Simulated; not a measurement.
**Ge3H2 (hydrogen-terminated (110) film, 3 layers): band edges against the vacuum level**

How far do hybrids and GW move each band edge of Ge3H2 (hydrogen-terminated (110) film, 3 layers) on an absolute scale?

Program: an electronic-structure code. Level of theory: density functionals and G0W0, plane waves, PAW, Coulomb interaction cut off across the vacuum. Results are calculated unless marked as measured.

This is a report of a sequence of runs, with most program output left out.

## Step 1: The structure

The cell holds 10 atoms: 6 Ge and 4 H. Its edges and angles: a = 4.001 Å, b = 5.658 Å, c = 36.100 Å, α = 90.0°, β = 90.0°, γ = 90.0°. It derives from Ge. Vacuum lies along c.

The structure was relaxed with PBEsol (ions only). The runs that relaxed it are not among those shown. The Coulomb interaction is cut off across the vacuum.

## Step 2: PBEsol, 6×4×1 mesh

Levels along a band path, at the cheap level, show where the edges lie and whether the meshes to come will hold them.

This step: DFT, PBEsol, plane waves, PAW; PAW set soft_1.

Input file input.yaml:

```yaml
crystal:
  lattice:
    - [4.000810168, 0.0, 0.0]
    - [0.0, 5.658, 0.0]
    - [0.0, 0.0, 36.1]
  atoms:
    - { symbol: Ge, position: [0.0, 0.0028933732, 0.4454476019] }
    - { symbol: Ge, position: [0.0, 0.7498390327, 0.5] }
    - { symbol: Ge, position: [0.5, 0.5001609673, 0.5] }
    - { symbol: Ge, position: [0.5, 0.2471066268, 0.4454476019] }
    - { symbol: Ge, position: [0.0, 0.0028933732, 0.5545523981] }
    - { symbol: Ge, position: [0.5, 0.2471066268, 0.5545523981] }
    - { symbol: H, position: [0.0, 0.8434685722, 0.4104954559] }
    - { symbol: H, position: [0.5, 0.4065314278, 0.4104954559] }
    - { symbol: H, position: [0.0, 0.8434685722, 0.5895045441] }
    - { symbol: H, position: [0.5, 0.4065314278, 0.5895045441] }
  periodic: [true, true, false]
kpoints:
  mp_grid: { grid: [6, 4, 1] }
  band_path:
    path: [[0, 0, 0], [0.5, 0, 0], [0.5, 0.5, 0], [0, 0.5, 0], [0, 0, 0]]
    npoints: 10
hamiltonian:
  xc: pbesol
  pseudopotentials: { kind: paw, paw: { folder: soft_1 }, xc_functional: pbe }
scf:
  occupations: { method: fermi_dirac, width: 0.02 }
  n_extra_bands: 7
output:
  eigenvalues: true
  write_density: true
  write_potential: true
  elf: true
  volumetric_format: npy
```

Run with:

```bash
$ dft run input.yaml --threads 3 --pin off --max-ram 92160MiB --backend cuda --events-out ev --progress --plain --runs-dir out --devices 1 --max-vram 13GiB
```

The job ended after 20 s (1 × NVIDIA H100 80GB HBM3 (shared by 6 runs) with 3 threads of AMD EPYC 7R13 (Zen 3), shared host; peak memory 1.2 GiB).

This step gave:

```
filled bands                    : 44
gap                             : 1.141 eV
valence top at                  : Γ
conduction bottom at            : Y
least direct gap                : 1.460 eV
cell height                     : 36.1 Å
thickness between outer atoms   : 6.462 Å
ionisation potential (top face) : 4.503 eV
electron affinity (top face)    : 3.361 eV
```

The gap is indirect, with the least direct gap 0.32 eV higher.

The planar mean of the electrostatic potential energy by height above the sheet's middle:

| height above the sheet's middle (Å) | planar mean of the electrostatic potential energy (eV) |
| --- | --- |
| -6.5 | 1.4e-4 |
| -6.0 | -0.00135 |
| -5.5 | -0.00364 |
| -5.0 | -0.0162 |
| -4.5 | -0.0818 |
| -4.0 | -0.389 |
| -3.5 | -1.94 |
| -3.0 | -3.61 |
| -2.5 | -6.95 |
| -2.0 | -8.79 |
| -1.5 | -7.72 |
| -1.0 | -4.86 |
| -0.5 | -7.63 |
| 0.0 | -8.91 |
| 0.5 | -7.63 |
| 1.0 | -4.86 |
| 1.5 | -7.72 |
| 2.0 | -8.79 |
| 2.5 | -6.95 |
| 3.0 | -3.61 |
| 3.5 | -1.94 |
| 4.0 | -0.389 |
| 4.5 | -0.0818 |
| 5.0 | -0.0162 |
| 5.5 | -0.00364 |
| 6.0 | -0.00135 |
| 6.5 | 1.4e-4 |

## Step 3: HSE06, 6×4×1 mesh

HSE06 mixes in a quarter of exact exchange at short range. Exchange couples all pairs of k points, which makes a full band path dear, so levels are read on the mesh and at chosen points.

This step: DFT, HSE06, plane waves, PAW; PAW set soft_1.

Changes to input.yaml since step 2:

```diff
@@ -20,9 +20,9 @@
   band_path:
-    path: [[0, 0, 0], [0.5, 0, 0], [0.5, 0.5, 0], [0, 0.5, 0], [0, 0, 0]]
-    npoints: 10
+    path: [[0.0, 0.0, 0.0], [0.5, 0.0, 0.0], [0.5, 0.5, 0.0], [0.0, 0.5, 0.0]]
+    npoints: 1
 hamiltonian:
-  xc: pbesol
-  pseudopotentials: { kind: paw, paw: { folder: soft_1 }, xc_functional: pbe }
+  xc: hse06
+  pseudopotentials: { kind: paw, paw: { folder: soft_1 } }
 scf:
-  occupations: { method: fermi_dirac, width: 0.02 }
+  occupations: { method: fixed }
   n_extra_bands: 7
@@ -30,5 +30 @@
   eigenvalues: true
-  write_density: true
-  write_potential: true
-  elf: true
-  volumetric_format: npy
```

Run time: 61 s. Hardware: 1 × NVIDIA H100 80GB HBM3 (shared by 6 runs) with 3 threads; peak memory 2.1 GiB; 70 s of CPU time.

Numbers from this step:

| Property | Result |
| --- | --- |
| gap | 1.905 eV |
| valence top at | Γ |
| conduction bottom at | Y |
| least direct gap | 2.124 eV |
| cell height | 36.1 Å |
| thickness between outer atoms | 6.462 Å |
| ionisation potential (top face) | 4.868 eV |
| electron affinity (top face) | 2.964 eV |
| exact-exchange fraction | 0.25 |

The gap stands +0.76 eV against PBEsol.

## Step 4: G0W0@PBEsol, 531 bands, 4×4×1 mesh

G0W0 replaces the xc potential by the self-energy, built once from these orbitals. Only a window of levels is corrected, while the sums run over the empty bands that the input names. This step takes PAW set soft_1 files.

This step: G0W0 on PBEsol, plane waves, PAW; PAW set soft_1.

Changes to input.yaml since step 3:

```diff
@@ -18,13 +18,13 @@
 kpoints:
-  mp_grid: { grid: [6, 4, 1] }
-  band_path:
-    path: [[0.0, 0.0, 0.0], [0.5, 0.0, 0.0], [0.5, 0.5, 0.0], [0.0, 0.5, 0.0]]
-    npoints: 1
+  mp_grid: { grid: [4, 4, 1] }
 hamiltonian:
-  xc: hse06
-  pseudopotentials: { kind: paw, paw: { folder: soft_1 } }
+  xc: pbesol
+  pseudopotentials: { kind: paw, paw: { folder: soft_1 }, xc_functional: pbe }
 scf:
   occupations: { method: fixed }
-  n_extra_bands: 7
-output:
-  eigenvalues: true
+gw:
+  n_empty_bands: 487
+  ecut_chi: 41
+  qp_bands: [v3, c3]
+  qp_kpoints: band_edges
+  screening: { model: contour_deformation }
```

It took 37 s on 1 × NVIDIA H100 80GB HBM3 (shared by 6 runs) with 3 threads; peak memory 3.2 GiB; 57 s of CPU time.

Numbers from this step:

```
bands summed                                 : 531
plane waves in the screening matrix          : 457
G0W0 gap on the mesh                         : 2.088 eV
k of the valence top                         : 0, 0, 0
k of the conduction bottom                   : 0, -0.5, 0
starting gap on the mesh                     : 1.134 eV
least direct G0W0 gap on the computed points : 2.167 eV
```

The gap on the mesh goes from 1.13 eV to 2.09 eV, a correction of +0.95 eV. Between the two edge states, bare exchange in place of the xc potential would open the gap by 5.24 eV, and correlation takes back 4.28 eV.

## Step 5: G0W0@PBEsol, 1249 bands, 4×4×1 mesh

Bands and screening cutoff are moved together, since each hides the error of the other.

Changes to input.yaml since step 4:

```diff
@@ -24,5 +24,6 @@
   occupations: { method: fixed }
+  convergence: { dr2_threshold: 1.0e-10 }
 gw:
-  n_empty_bands: 487
-  ecut_chi: 41
+  n_empty_bands: 1205
+  ecut_chi: 75.0
   qp_bands: [v3, c3]
```

It took 97 s on 1 × NVIDIA H100 80GB HBM3 (shared by 6 runs) with 3 threads; peak memory 6.7 GiB; 2.6 min of CPU time.

This step gave:

```
bands summed                                 : 1249
plane waves in the screening matrix          : 1165
G0W0 gap on the mesh                         : 2.207 eV
k of the valence top                         : 0, 0, 0
k of the conduction bottom                   : 0, -0.5, 0
starting gap on the mesh                     : 1.134 eV
least direct G0W0 gap on the computed points : 2.349 eV
```

Against the run with 4×4×1 mesh, 487 empty bands, screening to 41 eV, PAW set soft_1 files, the gap moves by +0.12 eV.

## Step 6: Edges on one scale

Energies in eV below the vacuum level of the top face. Times are wall times on 1 × NVIDIA H100 80GB HBM3 (shared by 6 runs) with 3 threads of AMD EPYC 7R13 (Zen 3), shared host, good to a factor of about two.

| level | mesh | ionisation potential | electron affinity | difference | time |
| --- | --- | --- | --- | --- | --- |
| PBEsol | 6×4×1 | 4.50 | 3.36 | 1.14 | 20 s |
| HSE06 | 6×4×1 | 4.87 | 2.96 | 1.90 | 61 s |
| G0W0@PBEsol, 531 bands | 4×4×1 | 4.61 | 2.52 | 2.09 | 37 s |
| G0W0@PBEsol, 1249 bands | 4×4×1 | 4.96 | 2.75 | 2.21 | 97 s |

## Step 7: Outcome

```json
{
  "PBEsol": "IP 4.50 eV, EA 3.36 eV",
  "HSE06": "IP 4.87 eV, EA 2.96 eV",
  "G0W0@PBEsol, 1249 bands (short of the band limit)": "IP 4.96 eV, EA 2.75 eV",
  "estimated G0W0 limit": "IP 5.22 eV, EA 2.92 eV",
  "known limits": "not at the basis limit; coarse mesh for a sheet; no spin-orbit coupling"
}
```

From 531 to 1249 bands the ionisation potential grows by +0.35 eV while the gap changes by +0.12 eV. A line in one over the bands estimates limits of 5.22 eV and 2.92 eV. Against PBEsol, G0W0 at that limit moves the valence edge by −0.71 eV and the conduction edge by +0.44 eV. Absolute G0W0 levels, the valence edge above all, usually converge more slowly with bands than the gap, and all values hold for this one mesh. In a film the band edges may be surface states, so its gap need not approach the bulk's. At these cutoffs the gaps of films stand short of the band limit, often by tenths of an eV, while the trend with thickness is less touched. The mesh in the plane is coarse for a sheet; gap and any exciton binding can still move on denser ones. The many-body steps are scalar-relativistic: spin-orbit coupling is not in them.

[Paths, hosts, dates, memory and timing lines, banners, echoed tables and standing remarks are left out of the program output.]

[Logs are printed without paths, hosts, clocks, repeated set-up lines and the standing remarks that a program may print on its own settings, such as how far it seeks lower states.]

[Runs of the session that timed out or met a known fault of the program may be left out.]

[Cells called generated may have been cut or substituted from an entry of the Crystallography Open Database or the Materials Project.]

[Hosts, paths, dates, database ids (printed as entryN), source tags and the programs' standing remarks are cut or masked in the printed files.]
